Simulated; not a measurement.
## Simulated STM of Ir(110)-(3x1)-Au, longbridge site

Wanted: filled- and empty-state images of Ir(110)-(3x1)-Au, longbridge site.

Main program and level: unnamed code; plane-wave DFT, PBE-D3(BJ), built-in PAW, in the first sound run; inputs show where later runs differ.

### Step 1. Starting point

The cell holds 16 atoms: 15 Ir and 1 Au. Cell: a = 3.840 Å, b = 8.146 Å, c = 24.503 Å, α = 90.0°, β = 90.0°, γ = 90.0°. Vacuum lies along c.

### Step 2. Relaxation

The structure is relaxed first, because levels and dipoles at a surface follow the positions of the outer atoms.

Contents of input.yaml:

```yaml
crystal:
  lattice:
    - [3.84, 0.0, 0.0]
    - [0.0, 8.1458701193, 0.0]
    - [0.0, 0.0, 24.5026360633]
  atoms:
    - { symbol: Ir, position: [0.0, 0.0, 0.3469014508] }
    - { symbol: Ir, position: [0.0, 0.33333333, 0.3469014508] }
    - { symbol: Ir, position: [0.0, 0.66666667, 0.3469014508] }
    - { symbol: Ir, position: [0.5, 0.16666667, 0.4023095717] }
    - { symbol: Ir, position: [0.5, 0.5, 0.4023095717] }
    - { symbol: Ir, position: [0.5, 0.83333333, 0.4023095717] }
    - { symbol: Ir, position: [0.0, 0.0, 0.4577176925] }
    - { symbol: Ir, position: [0.0, 0.33333333, 0.4577176925] }
    - { symbol: Ir, position: [0.0, 0.66666667, 0.4577176925] }
    - { symbol: Ir, position: [0.5, 0.16666667, 0.5131258134] }
    - { symbol: Ir, position: [0.5, 0.5, 0.5131258134] }
    - { symbol: Ir, position: [0.5, 0.83333333, 0.5131258134] }
    - { symbol: Ir, position: [0.0, 0.0, 0.5685339342] }
    - { symbol: Ir, position: [0.0, 0.33333333, 0.5685339342] }
    - { symbol: Ir, position: [0.0, 0.66666667, 0.5685339342] }
    - { symbol: Au, position: [0.5, 0.0, 0.6530985492] }
kpoints:
  mp_grid: { grid: [7, 4, 1] }
hamiltonian:
  xc: pbe
  dispersion: d3bj
scf:
  occupations: { method: fermi_dirac, width: 0.1 }
  convergence: { dr2_threshold: 1.0e-08 }
efield:
  axis: 3
  dipole_correction: true
  ramp_position: 0.97
  ramp_width: 0.06
relax:
  f_tol: 0.015
  max_steps: 90
  constraints: [{ sites: [0, 1, 2, 3, 4, 5] }]
output:
  write_potential: true
  write_density: true
  volumetric_format: npy
```

Command:

```
$ dft run input.yaml --threads 4 --pin off --max-ram 6144MiB --backend cpu --events-out ev --progress --plain --runs-dir out
```

Numbers of over 12 decimals in the logs are rounded to 6 here.

What it wrote:

```text
Engine: dft, x86_64-unknown-linux-gnu
Pseudopotentials: kind: paw
Pseudopotential: Ir, paw, valence charge 17, recommended cutoff 420 eV (normal), Ir.paw
Pseudopotential: Au, paw, valence charge 19, recommended cutoff 420 eV (normal), Au.paw
Functional definition: PBE
  parameter kappa = 0.804
  parameter beta = 0.066725
  exchange = pbe_x(kappa = kappa, mu = beta*pi^2/3)
  correlation = pbe_c(beta = beta)
Crystal: 16 atoms, lattice volume = 766.446 Å³
Basis set: ecut = 420 eV, 15023 PW (Γ), exchange–correlation on 54×120×360 points (8 copies of the dense FFT grid, shifted against one another)
Bands: 165, of which v1, the nominal top of the filled ones, is band 137 counted from 1 (136 counted from 0)
Symmetry: 4 space group operations
Space group: Pmm2 (ITA 25), of the structure as read, at distance tolerance 9.2e-5 Å
k-points: 12 of 28
Non-local potential: Ir, projectors of the file, l = 0: 3, l = 1: 2, l = 2: 2, l = 3: 1
Non-local potential: Au, projectors of the file, l = 0: 3, l = 1: 2, l = 2: 2, l = 3: 1
PAW form: soft (Blöchl's): semilocal exchange-correlation on the pseudo side does not see the compensation charge
PAW one-centre angular grid: Ir, 590 points (default); XC on 64 Gauss nodes
PAW one-centre angular grid: Au, 590 points (default); XC on 64 Gauss nodes
Initial density: superposition of atomic densities (neutral atoms: chi_scale 0, normalization atom), corrected by the library's trained network
Initial wavefunctions: pseudopotential atomic-orbital guess
Functional: x = pbe(κ = 0.804, μ = 0.219515), c = pbe(β = 0.066725)
SCF iter   1: F=—  HF=-192174.973690 eV  |F-HF|=—  |Δ(HF+E_count)|=         —  Δρ=5.86e-3  dr2=4.04e-1  ethr=1.77e-3  p=0.040 e·Å  D=9.37e-3 V/Å  ΔV_dip=-0.23 eV  dr2_dipole=6.13e-4  V_vac-E_F(+/−)=4.59/4.82 eV  ⟨swp⟩=7.8  Hψ=8409  notcnv=0  defer=38
efield: sawtooth ramp at fractional position 0.9700 (set: `efield.ramp_position`, or a place that a band, a saddle search or an elastic batch's reference lends), width 0.0600; the density the first Hamiltonian is built on has a dipole p = 0.040 e·Å; the dipole correction subtracts the counter field D = 9.37e-3 V/Å, which shifts the + side's vacuum level by -0.23 eV against the − side's; the planar-averaged density in the ramp window peaks in size at 1.2e-5 e/Å³
preconditioner: auto → LDOS  [metal: Δε(μ)=0.017 eV  Ē_g=5.723 eV  σ=0.100 eV  W_gap=0.04  n_scr=158 (ndim 8)  ℏωp=16.2 eV  f_vac=0.612  D(μ)=23.00/eV (n_scr^D=174)  β→1.0]
SCF iter   2: F=—  HF=-192174.968999 eV  |F-HF|=—  |Δ(HF+E_count)|=   4.69e-3  Δρ=2.77e-3  dr2=5.04e-2  ethr=1.47e-4  p=0.019 e·Å  D=4.50e-3 V/Å  ΔV_dip=-0.11 eV  dr2_dipole=4.25e-5  V_vac-E_F(+/−)=4.92/5.03 eV  ⟨swp⟩=2.3  Hψ=3437  notcnv=0  defer=55
SCF iter   3: F=—  HF=-192174.960979 eV  |F-HF|=—  |Δ(HF+E_count)|=   8.02e-3  Δρ=1.00e-3  dr2=1.53e-2  ethr=1.84e-5  p=0.029 e·Å  D=6.73e-3 V/Å  ΔV_dip=-0.16 eV  dr2_dipole=7.36e-5  V_vac-E_F(+/−)=4.86/5.03 eV  ⟨swp⟩=2.9  Hψ=3545  notcnv=0  defer=55
SCF iter   4: F=—  HF=-192174.958265 eV  |F-HF|=—  |Δ(HF+E_count)|=   2.71e-3  Δρ=3.74e-4  dr2=1.49e-3  ethr=5.57e-6  p=0.029 e·Å  D=6.85e-3 V/Å  ΔV_dip=-0.17 eV  dr2_dipole=4.04e-7  V_vac-E_F(+/−)=4.89/5.06 eV  ⟨swp⟩=3.1  Hψ=3198  notcnv=0  defer=55
SCF iter   5: F=—  HF=-192174.958030 eV  |F-HF|=—  |Δ(HF+E_count)|=   2.35e-4  Δρ=1.02e-4  dr2=2.31e-4  ethr=5.43e-7  p=0.029 e·Å  D=6.95e-3 V/Å  ΔV_dip=-0.17 eV  dr2_dipole=3.78e-6  V_vac-E_F(+/−)=4.90/5.07 eV  ⟨swp⟩=2.0  Hψ=2943  notcnv=0  defer=55
SCF iter   6: F=—  HF=-192174.958024 eV  |F-HF|=—  |Δ(HF+E_count)|=   6.77e-6  Δρ=3.83e-5  dr2=2.60e-5  ethr=8.41e-8  p=0.030 e·Å  D=7.18e-3 V/Å  ΔV_dip=-0.18 eV  dr2_dipole=1.18e-6  V_vac-E_F(+/−)=4.90/5.08 eV  ⟨swp⟩=2.1  Hψ=2850  notcnv=0  defer=55
SCF iter   7: F=—  HF=-192174.958015 eV  |F-HF|=—  |Δ(HF+E_count)|=   8.32e-6  Δρ=1.22e-5  dr2=3.17e-6  ethr=9.50e-9  p=0.031 e·Å  D=7.21e-3 V/Å  ΔV_dip=-0.18 eV  dr2_dipole=8.19e-8  V_vac-E_F(+/−)=4.91/5.08 eV  ⟨swp⟩=2.0  Hψ=3004  notcnv=0  defer=55
SCF iter   8: F=—  HF=-192174.957719 eV  |F-HF|=—  |Δ(HF+E_count)|=   2.96e-4  Δρ=4.18e-6  dr2=2.13e-7  ethr=1.16e-9  p=0.031 e·Å  D=7.24e-3 V/Å  ΔV_dip=-0.18 eV  dr2_dipole=4.68e-9  V_vac-E_F(+/−)=4.91/5.08 eV  ⟨swp⟩=2.0  Hψ=2756  notcnv=0  defer=55
SCF iter   9: F=—  HF=-192174.957719 eV  |F-HF|=—  |Δ(HF+E_count)|=   3.60e-7  Δρ=1.40e-6  dr2=2.64e-8  ethr=7.79e-11  p=0.031 e·Å  D=7.24e-3 V/Å  ΔV_dip=-0.18 eV  dr2_dipole=1.31e-12  V_vac-E_F(+/−)=4.91/5.08 eV  ⟨swp⟩=2.1  Hψ=3165  notcnv=0  defer=55
SCF iter  10: F=-192174.957720 eV  HF=-192174.957720 eV  |F-HF|=1.91e-8  |Δ(HF+E_count)|=   5.01e-8  Δρ=5.00e-7  dr2=3.26e-9  ethr=3.65e-12  p=0.031 e·Å  D=7.24e-3 V/Å  ΔV_dip=-0.18 eV  dr2_dipole=3.70e-11  V_vac-E_F(+/−)=4.91/5.08 eV  ⟨swp⟩=10.2  Hψ=13632  notcnv=0
SCF 1 converged in 10 iterations: F = -192174.957720 eV  dr2 = 3.26e-9
  greatest PAW one-centre occupation: 1.000 electrons in one spin orbital (limit 2), on the Au atom at site 15 (counted from 0), in its partial waves of l = 0
relax step   1: F+E_penalty+E_count = -192174.95771954 eV  Δ(F+E_penalty+E_count) = +0.000e0 eV  max|allowed force component| = 1.602e0 eV/Å  Δτ_max = 0.0000 Å  (10 SCF iters, accepted)
Initial density: handed on by an earlier stage of this run
Initial wavefunctions: those handed on with the density
iter 1 solved again at ethr=2.03e-3 eV; its pass at ethr=3.10e-3 eV (dr2=5.55e0 eV) is discarded
SCF iter   1: F=—  HF=-192175.607020 eV  |F-HF|=—  |Δ(HF+E_count)|=         —  Δρ=1.11e-2  dr2=4.66e0  ethr=2.03e-3  p=0.031 e·Å  D=7.24e-3 V/Å  ΔV_dip=-0.18 eV  dr2_dipole=1.23e0  V_vac-E_F(+/−)=4.87/5.05 eV  ⟨swp⟩=1.1  Hψ=6462  notcnv=0  defer=55
efield: sawtooth ramp at fractional position 0.9700 (set: `efield.ramp_position`, or a place that a band, a saddle search or an elastic batch's reference lends), width 0.0600; the density the first Hamiltonian is built on has a dipole p = 0.031 e·Å; the dipole correction subtracts the counter field D = 7.24e-3 V/Å, which shifts the + side's vacuum level by -0.18 eV against the − side's; the planar-averaged density in the ramp window peaks in size at 3.7e-6 e/Å³
preconditioner: auto → LDOS  [metal: Δε(μ)=0.015 eV  Ē_g=5.876 eV  σ=0.100 eV  W_gap=0.04  n_scr=158 (ndim 8)  ℏωp=16.2 eV  f_vac=0.618  D(μ)=23.28/eV (n_scr^D=174)  β→1.0]
SCF iter   2: F=—  HF=-192175.485693 eV  |F-HF|=—  |Δ(HF+E_count)|=   1.21e-1  Δρ=3.71e-3  dr2=1.41e-1  ethr=1.70e-3  p=0.026 e·Å  D=6.10e-3 V/Å  ΔV_dip=-0.15 eV  dr2_dipole=6.31e-5  V_vac-E_F(+/−)=4.91/5.06 eV  ⟨swp⟩=2.3  Hψ=2557  notcnv=0  defer=55
[...]
relax step   4: F+E_penalty+E_count = -192175.60081642 eV  Δ(F+E_penalty+E_count) = -1.007e-2 eV  max|allowed force component| = 1.187e-1 eV/Å  Δτ_max = 0.0197 Å  (8 SCF iters, accepted)
[...]
relax step   5: F+E_penalty+E_count = -192175.60237176 eV  Δ(F+E_penalty+E_count) = -1.555e-3 eV  max|allowed force component| = 2.377e-2 eV/Å  Δτ_max = 0.0162 Å  (8 SCF iters, accepted)
SCF iter   1: F=—  HF=-192175.602852 eV  |F-HF|=—  |Δ(HF+E_count)|=         —  Δρ=1.92e-4  dr2=6.93e-4  ethr=8.01e-7  p=0.017 e·Å  D=3.93e-3 V/Å  ΔV_dip=-0.10 eV  dr2_dipole=9.13e-5  V_vac-E_F(+/−)=4.88/4.98 eV  ⟨swp⟩=2.4  Hψ=3380  notcnv=0  defer=53
efield: sawtooth ramp at fractional position 0.9700 (set: `efield.ramp_position`, or a place that a band, a saddle search or an elastic batch's reference lends), width 0.0600; the density the first Hamiltonian is built on has a dipole p = 0.017 e·Å; the dipole correction subtracts the counter field D = 3.93e-3 V/Å, which shifts the + side's vacuum level by -0.10 eV against the − side's; the planar-averaged density in the ramp window peaks in size at 3.6e-6 e/Å³
preconditioner: auto → LDOS  [metal: Δε(μ)=0.004 eV  Ē_g=5.921 eV  σ=0.100 eV  W_gap=0.01  n_scr=158 (ndim 8)  ℏωp=16.2 eV  f_vac=0.620  D(μ)=22.83/eV (n_scr^D=170)  β→1.0]
SCF iter   2: F=—  HF=-192175.602807 eV  |F-HF|=—  |Δ(HF+E_count)|=   4.43e-5  Δρ=6.09e-5  dr2=4.02e-5  ethr=2.53e-7  p=0.017 e·Å  D=3.92e-3 V/Å  ΔV_dip=-0.10 eV  dr2_dipole=2.49e-8  V_vac-E_F(+/−)=4.88/4.98 eV  ⟨swp⟩=2.0  Hψ=3132  notcnv=0  defer=53
SCF iter   3: F=—  HF=-192175.602818 eV  |F-HF|=—  |Δ(HF+E_count)|=   1.09e-5  Δρ=3.60e-5  dr2=2.13e-5  ethr=1.47e-8  p=0.017 e·Å  D=3.92e-3 V/Å  ΔV_dip=-0.10 eV  dr2_dipole=2.43e-7  V_vac-E_F(+/−)=4.88/4.98 eV  ⟨swp⟩=2.6  Hψ=3556  notcnv=0  defer=53
SCF iter   4: F=—  HF=-192175.602469 eV  |F-HF|=—  |Δ(HF+E_count)|=   3.50e-4  Δρ=1.46e-5  dr2=3.01e-6  ethr=7.79e-9  p=0.017 e·Å  D=3.91e-3 V/Å  ΔV_dip=-0.10 eV  dr2_dipole=1.13e-7  V_vac-E_F(+/−)=4.88/4.98 eV  ⟨swp⟩=2.6  Hψ=2969  notcnv=0  defer=53
SCF iter   5: F=—  HF=-192175.602469 eV  |F-HF|=—  |Δ(HF+E_count)|=   6.61e-8  Δρ=4.06e-6  dr2=3.17e-7  ethr=1.10e-9  p=0.017 e·Å  D=3.91e-3 V/Å  ΔV_dip=-0.10 eV  dr2_dipole=9.16e-9  V_vac-E_F(+/−)=4.88/4.98 eV  ⟨swp⟩=2.2  Hψ=3050  notcnv=0  defer=53
SCF iter   6: F=—  HF=-192175.602469 eV  |F-HF|=—  |Δ(HF+E_count)|=   1.25e-7  Δρ=8.57e-7  dr2=1.01e-8  ethr=3.65e-12  p=0.017 e·Å  D=3.90e-3 V/Å  ΔV_dip=-0.10 eV  dr2_dipole=1.32e-11  V_vac-E_F(+/−)=4.88/4.98 eV  ⟨swp⟩=9.2  Hψ=16157  notcnv=0
SCF iter   7: F=-192175.602469 eV  HF=-192175.602469 eV  |F-HF|=6.11e-9  |Δ(HF+E_count)|=   2.90e-8  Δρ=2.93e-7  dr2=1.28e-9  ethr=3.65e-12  p=0.017 e·Å  D=3.90e-3 V/Å  ΔV_dip=-0.10 eV  dr2_dipole=5.36e-13  V_vac-E_F(+/−)=4.88/4.98 eV  ⟨swp⟩=9.0  Hψ=12726  notcnv=0
SCF 6 converged in 7 iterations: F = -192175.602469 eV  dr2 = 1.28e-9
relax step   6: F+E_penalty+E_count = -192175.60246872 eV  Δ(F+E_penalty+E_count) = -9.696e-5 eV  max|allowed force component| = 7.088e-3 eV/Å  Δτ_max = 0.0052 Å  (7 SCF iters, accepted)
NSCF: frozen V_eff on 12 k-points
the band table was solved once a step of the walk had ended and its energy, with any forces and stress, was formed, with the checks that follow a solve (9109 applications of the Hamiltonian). They found nothing against the state; the energy, forces and stress were not computed again (output.eigenvalues in the input reference)
WARN: The output density's exchange-correlation potential varies sharply where the density is thin. Do not read a vacuum level from v_tot or v_xc, or from such a field of the output density. On a cell that repeats whose density bears no net charge and no dipole along the vacuum's axis use v_es (v_loc + v_h of the components); under efield.dipole_correction with no amplitude use v_es + v_field, which holds any externa [...]
SCF converged after 7 iterations
Free energy (F): -192175.602469 eV
Harris-Foulkes:  -192175.602469 eV  (|F-HF|=6.11e-9)
Internal energy: -192174.870637 eV  (E = F + TS)
E sigma→0 (E₀):  -192175.236553 eV
Entropy (-TS):   -0.731832 eV (-45.739 meV/atom)
Fermi energy:    4.102897 eV
Dipole field:    D = 0.003902 V/Å  (p = 0.016529 e·Å, saw-weighted, corrected)
Work function:   Φ+ = 4.8804 eV   Φ− = 4.9761 eV
Levels:          The Fermi level and band energies are counted from a zero that moves with the ramp; work functions are not
--- Per-component energies (eV) ---
  E_band       = -7159.349823
  E_kinetic    = 9930.169794
  E_local      = -448349.439220  (includes V_loc(G=0)·N_el)
  E_nonlocal   = 1172.847689
  E_hartree    = 219341.394053
  E_xc         = -4230.211536
  E_vxc        = -4752.452757  (∫ρ·V_xc dr)
  E_paw        = -148060.213121  (= ΣΔE_a)
  E_vpaw       = -3844.069689  (= ΣTr[D̂ρ^β])
  E_aug_tail   = 0.002319  (compensation charges beyond the density's cutoff)
  E_efield     = 0.000032  (sawtooth field / dipole correction)
  E_vefield    = 0.808316  (∫n·V_field dr)
  E_ewald      = 178028.377958
  E_disp       = -7.798607  (pairwise vdW)
  E_smearing   = -0.731832  (= −TS)
  E_closure    = -0.000000  (closes the sum)
  Σ components = -192175.602469   (vs F -192175.602469, Δ=0.00e0)
--- Forces (eV/Å), atoms counted from 1 ---
  atom   1  Ir     0.00000000     0.00000000     1.05442297
  atom   2  Ir     0.00000000    -0.06891888     1.27377310
  atom   3  Ir     0.00000000     0.06891888     1.27377310
  atom   4  Ir     0.00000000    -0.07957744    -1.21460352
  atom   5  Ir     0.00000000     0.00000000    -1.16888976
  atom   6  Ir     0.00000000     0.07957744    -1.21460352
  atom   7  Ir     0.00000000     0.00000000     0.00584824
  atom   8  Ir     0.00000000     0.00663101    -0.00325578
  atom   9  Ir     0.00000000    -0.00663101    -0.00325578
  atom  10  Ir     0.00000000     0.00177455     0.00194767
  atom  11  Ir     0.00000000     0.00000000    -0.00361765
  atom  12  Ir     0.00000000    -0.00177455     0.00194767
  atom  13  Ir     0.00000000     0.00000000     0.00708798
  atom  14  Ir     0.00000000     0.00440182    -0.00337254
  atom  15  Ir     0.00000000    -0.00440182    -0.00337254
  atom  16  Au     0.00000000     0.00000000    -0.00383867
  max |Σ_I F_I| component: 9.03e-6 eV/Å
--- Band table (eV; the first three rows and the last of 12) ---
  k-point 0: bands = [... 133 lower, 3.8438, 3.8520, 4.1297, 4.1797, 4.4005, 4.4251, 4.4395, 4.5012, ... 24 higher]
  k-point 1: bands = [... 133 lower, 3.8884, 3.9950, 4.0355, 4.0858, 4.1610, 4.3461, 4.3701, 4.5034, ... 24 higher]
  k-point 2: bands = [... 133 lower, 3.8049, 3.8872, 4.0458, 4.1941, 4.2295, 4.2401, 4.2509, 4.3284, ... 24 higher]
  k-point 11: bands = [... 133 lower, 3.6794, 3.7447, 3.8768, 4.0220, 4.1080, 4.1720, 4.3994, 4.5495, ... 24 higher]
--- Relaxed structure (6 steps of the walk, 6 accepted, 0 SCFs on fresh bases) ---
  F+E_penalty+E_count = -192175.60246872 eV   max|allowed force component| = 7.088e-3 eV/Å
  atoms:
    - { symbol: Ir, position: [0.0, 0.0, 0.3469014508] }
    - { symbol: Ir, position: [0.0, 0.33333333, 0.3469014508] }
    - { symbol: Ir, position: [0.0, 0.666667, 0.3469014508] }
    - { symbol: Ir, position: [0.5, 0.16666667, 0.4023095717] }
    - { symbol: Ir, position: [0.5, 0.5, 0.4023095717] }
    - { symbol: Ir, position: [0.5, 0.83333333, 0.4023095717] }
    - { symbol: Ir, position: [0.0, 0.0, 0.455235] }
    - { symbol: Ir, position: [0, 0.333364, 0.455024] }
    - { symbol: Ir, position: [0, 0.666636, 0.455024] }
    - { symbol: Ir, position: [0.5, 0.167054, 0.514485] }
    - { symbol: Ir, position: [0.5, 0.5, 0.516813] }
    - { symbol: Ir, position: [0.5, 0.832946, 0.514485] }
    - { symbol: Ir, position: [0.0, 0.0, 0.564760] }
    - { symbol: Ir, position: [0, 0.333894, 0.562659] }
    - { symbol: Ir, position: [0, 0.666106, 0.562659] }
    - { symbol: Au, position: [0.5, 0.0, 0.637785] }
```

Wall time 3.3 min (4 threads of Intel Xeon Platinum 8488C (Sapphire Rapids), shared host); peak memory 3 GiB.

Step by step:

```tsv
step	energy less that of the first step (eV)	largest force component (eV/Å)
1	0.0000	1.6024
2	-0.4987	0.9062
3	-0.6330	0.3123
4	-0.6431	0.1187
5	-0.6447	0.0238
6	-0.6447	0.0071
```

The run keeps the 4 symmetry operations that it works with, so distortions that break them were not tested.

The atoms that moved most (Å):

```tsv
atom	dx	dy	dz	length
Au16	0.000	0.000	-0.375	0.375
Ir14	0.000	0.005	-0.144	0.144
Ir15	0.000	-0.005	-0.144	0.144
Ir13	0.000	0.000	-0.092	0.092
Ir11	0.000	0.000	0.090	0.090
Ir8	0.000	0.000	-0.066	0.066
Ir9	0.000	0.000	-0.066	0.066
Ir7	0.000	0.000	-0.061	0.061
```

Final coordinates:

```cif
data_structure
_symmetry_space_group_name_H-M 'P 1'
_symmetry_Int_Tables_number 1
_cell_length_a 3.8400
_cell_length_b 8.1459
_cell_length_c 24.5026
_cell_angle_alpha 90.000
_cell_angle_beta 90.000
_cell_angle_gamma 90.000
_cell_volume 766.45
loop_
_atom_site_label
_atom_site_type_symbol
_atom_site_fract_x
_atom_site_fract_y
_atom_site_fract_z
_atom_site_occupancy
Ir1 Ir 0.00000 0.00000 0.34690 1
Ir2 Ir 0.00000 0.33333 0.34690 1
Ir3 Ir 0.00000 0.66667 0.34690 1
Ir4 Ir 0.50000 0.16667 0.40231 1
Ir5 Ir 0.50000 0.50000 0.40231 1
Ir6 Ir 0.50000 0.83333 0.40231 1
Ir7 Ir 0.00000 0.00000 0.45524 1
Ir8 Ir 0.00000 0.33336 0.45502 1
Ir9 Ir 0.00000 0.66664 0.45502 1
Ir10 Ir 0.50000 0.16705 0.51449 1
Ir11 Ir 0.50000 0.50000 0.51681 1
Ir12 Ir 0.50000 0.83295 0.51449 1
Ir13 Ir 0.00000 0.00000 0.56476 1
Ir14 Ir 0.00000 0.33389 0.56266 1
Ir15 Ir 0.00000 0.66611 0.56266 1
Au16 Au 0.50000 0.00000 0.63778 1
```

This step gave:

* energy at zero smearing: -192175.2366 eV
* work function, upper face: 4.880 eV
* work function, lower face: 4.976 eV
* dipole along the normal: 0.01653 e·Å
* step between the vacuum levels: -0.09562 eV

The relaxation took 6 steps and lowered the energy by 0.64 eV; the largest force on the free atoms ends at 0.0071 eV/Å.

The work function of the upper face is 4.88 eV.

(Continued in part 2 of 3.)

[Logs are printed without paths, hosts, clocks, repeated set-up lines and the standing remarks that a program may print on its own settings, such as how far it seeks lower states.]

[Hosts, paths, dates, database ids (printed as entryN), source tags and the programs' standing remarks are cut or masked in the printed files.]
